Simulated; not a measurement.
# La on Os(0001): change of the work function, part 2 of 2

How does one ordered layer of La (fcc site) change the work function of Os(0001), and what dipole does each adsorbate carry?

Plane-wave DFT, LDA, built-in PAW.

So far, work function, upper face (eV): step 2 (the clean slab) 5.67; step 3 (adsorbate added) 2.38; step 5 (the slab at 0.25 ML, atoms frozen) 2.38; step 6 (the substrate of the 0.25 ML cell alone) 5.70; step 7 (the adsorbate layer of the 0.25 ML cell alone) 3.12.

## (8) Where the charge went at 0.25 ML (continued)

The electron density difference oscillates, so the rows of the table below give means over windows of 0.94 Å about each position, cut where the curve ends. Its maxima inside the range that stand out by 2 % of the span (Å: e/Å³): 9.66: 7.3e-4, 11.10: 4.2e-4, 12.83: 0.00246, 13.70: 0.00301, 14.71: 0.00121, 15.43: -0.00242, 16.44: 0.0302, 18.60: -0.00164. Its minima: 10.67: -5.5e-4, 11.68: -8.1e-4, 13.26: -0.00200, 14.27: -0.00427, 15.14: -0.00699, 15.71: -0.0123, 17.73: -0.0116, 19.32: -0.00321.

Planar mean, whole system less its parts. The electron density difference by z; means over each step:

```tsv
z (Å)	electron density difference (e/Å³)
6.11	0
7.05	1.5e-5
7.99	6.9e-5
8.93	-2.9e-4
9.87	2.9e-4
10.81	-1.6e-4
11.75	-4.4e-4
12.69	7.9e-4
13.63	2.3e-4
14.57	-0.00208
15.51	-0.00617
16.45	0.0215
17.39	-0.00449
18.33	-0.00480
19.27	-0.00286
20.21	-0.00135
21.15	-2.5e-4
22.09	-2.6e-5
23.03	-7.0e-8
```

Planar mean, whole system less its parts. The electrons moved below z by z:

```tsv
z (Å)	electrons moved below z (e/Å²)
6	-2.7e-7
7	2.7e-6
8	5.3e-5
9	-9.2e-5
10	1.2e-4
11	-1.4e-4
12	-4.6e-4
13	3.8e-4
14	6.0e-4
15	-0.00156
16	-0.00709
17	0.0145
18	0.00669
19	0.00351
20	8.7e-4
21	1.0e-4
22	4.4e-6
23	-1.1e-6
```

## (9) Varying the input

This step: plane-wave DFT, LDA, built-in PAW, but for the change named below.

System of this step: La/Os(0001). The cell holds 17 atoms: 16 Os and 1 La. Cell: a = 5.480 Å, b = 5.480 Å, c = 27.681 Å, α = 90.0°, β = 90.0°, γ = 60.0°. Vacuum lies along c. The cell carries charge +1.

A run with a changed input: it repeats the earlier run at 0.25 ML with hamiltonian.dispersion to d3bjatm, total_charge to 1, scf.mixing.algorithm to anderson and scf.mixing.beta to 0.1; its output block differs too.

input.yaml reads:

```yaml
crystal:
  lattice:
    - [5.48, 0.0, 0.0]
    - [2.74, 4.7458192128, 0.0]
    - [0.0, 0.0, 27.6812717965]
  atoms:
    - { symbol: Os, position: [0.3333333333, 0.3333333333, 0.3251295701] }
    - { symbol: Os, position: [0.0, 0.0, 0.4032773524] }
    - { symbol: Os, position: [0.3333333333, 0.3333333333, 0.4801690324] }
    - { symbol: Os, position: [0.0, 0.0, 0.5546187291] }
    - { symbol: Os, position: [0.3333333333, 0.8333333333, 0.3251295701] }
    - { symbol: Os, position: [0.0, 0.5, 0.4032773524] }
    - { symbol: Os, position: [0.3333333333, 0.8333333333, 0.4801690324] }
    - { symbol: Os, position: [0.0, 0.5, 0.5546187291] }
    - { symbol: Os, position: [0.8333333333, 0.3333333333, 0.3251295701] }
    - { symbol: Os, position: [0.5, 0.0, 0.4032773524] }
    - { symbol: Os, position: [0.8333333333, 0.3333333333, 0.4801690324] }
    - { symbol: Os, position: [0.5, 0.0, 0.5546187291] }
    - { symbol: Os, position: [0.8333333333, 0.8333333333, 0.3251295701] }
    - { symbol: Os, position: [0.5, 0.5, 0.4032773524] }
    - { symbol: Os, position: [0.8333333333, 0.8333333333, 0.4801690324] }
    - { symbol: Os, position: [0.5, 0.5, 0.5546187291] }
    - { symbol: La, position: [0.1666666667, 0.1666666667, 0.6748704299] }
kpoints:
  mp_grid: { grid: [7, 7, 1] }
hamiltonian:
  xc: lda
  dispersion: d3bjatm
scf:
  occupations: { method: fermi_dirac, width: 0.1 }
  convergence: { dr2_threshold: 1.0e-08 }
  mixing: { algorithm: anderson, beta: 0.1 }
efield:
  axis: 3
  dipole_correction: true
  ramp_position: 0.97
  ramp_width: 0.06
relax:
  f_tol: 0.02
  max_steps: 60
  constraints: [{ sites: [0, 1, 4, 5, 8, 9, 12, 13] }]
output:
  bader: true
  dos: { projected: true, e_range: [-8, 4] }
  write_potential: true
  write_density: true
  volumetric_format: npy
total_charge: 1
```

On the command line:

```bash
dft run input.yaml --threads 4 --pin off --max-ram 6144MiB --backend cpu --events-out ev --progress --plain --runs-dir out
```

Elapsed: 0.02 s, on 4 threads of Arm Neoverse V2, shared host; peak memory 0.04 GiB.

The input was rejected at the start.

The program's message: “Error: efield: with total_charge ≠ 0 without external_charges — the saw-weighted dipole of a charged cell depends on the ramp position (the isolated-slab reference a dipole correction restores does no …”

## (10) The same run with other settings: efield.ramp_width = 0.04

This step: plane-wave DFT, LDA, built-in PAW.

System of this step: Os(0001). The cell holds 4 atoms: 4 Os. Cell: a = 2.740 Å, b = 2.740 Å, c = 24.490 Å, α = 90.0°, β = 90.0°, γ = 60.0°. Vacuum lies along c.

Another changed input: it repeats the earlier run at 0 ML with efield.ramp_width from 0.06 to 0.04.

input.yaml reads:

```yaml
crystal:
  lattice:
    - [2.74, 0.0, 0.0]
    - [1.37, 2.3729096064, 0.0]
    - [0.0, 0.0, 24.48969]
  atoms:
    - { symbol: Os, position: [0.6666666667, 0.6666666667, 0.3675015894] }
    - { symbol: Os, position: [0.0, 0.0, 0.4558338631] }
    - { symbol: Os, position: [0.6666666667, 0.6666666667, 0.5441661369] }
    - { symbol: Os, position: [0.0, 0.0, 0.6324984106] }
kpoints:
  mp_grid: { grid: [13, 13, 1] }
hamiltonian:
  xc: lda
scf:
  occupations: { method: fermi_dirac, width: 0.1 }
  convergence: { dr2_threshold: 1.0e-08 }
efield:
  axis: 3
  dipole_correction: true
  ramp_position: 0.97
  ramp_width: 0.04
relax:
  f_tol: 0.02
  max_steps: 60
  constraints: [{ sites: [0, 1] }]
output:
  write_potential: true
  write_density: true
  volumetric_format: npy
```

Run time: 10 s. Hardware: 4 threads; peak memory 0.51 GiB; 40 s of CPU time.

Relaxation path:

```tsv
step	energy less that of the first step (eV)	largest force component (eV/Å)
1	0.0000	1.3209
2	-0.0494	1.1101
3	-0.0847	0.0707
4	-0.0849	0.0154
```

Forces are held to the 6 operations that the run works with; a distortion that breaks them can't arise in this run.

The atoms that moved most (Å):

```tsv
atom	dx	dy	dz	length
Os4	0.000	0.000	-0.137	0.137
Os3	0.000	0.000	-0.035	0.035
```

Final coordinates:

```xyz
4
Lattice="2.7400 0.0000 0.0000 1.3700 2.3729 0.0000 0.0000 0.0000 24.4897" Properties=species:S:1:pos:R:3
Os    2.7400    1.5819    9.0000
Os    0.0000    0.0000   11.1632
Os    2.7400    1.5819   13.2917
Os    0.0000    0.0000   15.3526
```

Numbers from this step:

```
energy at zero smearing        : -44470.9571 eV
work function, upper face      : 5.672 eV
work function, lower face      : 5.727 eV
dipole along the normal        : 0.001979 e·Å
step between the vacuum levels : -0.05505 eV
```

```tsv
quantity	this run	earlier run	difference
work function, upper face (eV)	5.672	5.672	-5.8e-5
work function, lower face (eV)	5.727	5.727	6.0e-5
dipole along the normal (e·Å)	0.001979	0.001974	4.8e-6
```

Nothing in the table moves by 0.01 in its unit (for the dipole 0.5 % and 5e-5 e·Å).

## (11) What came out

- work function of the clean face: 5.67 eV
- work function at 0.25 ML: 2.38 eV
- dipole per adsorbate at 0.25 ML, positive end outwards: 2.26 D
- step of the potential from the moved charge at 0.25 ML, upper less lower side, atoms held: -3.29 eV

In words: La lowers the work function of Os(0001) at the lowest coverage, by 3.29 eV: the adsorbate layer has its positive end outwards. One coverage alone was completed, so no trend follows. The slab has 4 layers, at the tabulated experimental lattice constant, one starting site was run, and quantum-size effects of a slab this thin can reach one or two tenths of an eV. The main runs have no spin polarisation; a magnetic state could lie lower and would change these results.

[Logs are printed without paths, hosts, clocks, repeated set-up lines and the standing remarks that a program may print on its own settings, such as how far it seeks lower states.]

[Hosts, paths, dates, database ids (printed as entryN), source tags and the programs' standing remarks are cut or masked in the printed files.]

[Maps of the electrostatic potential energy from the program leave out the sawtooth potential of an applied field or a dipole correction, so their vacuum need not be flat; planar profiles and work functions include it.]
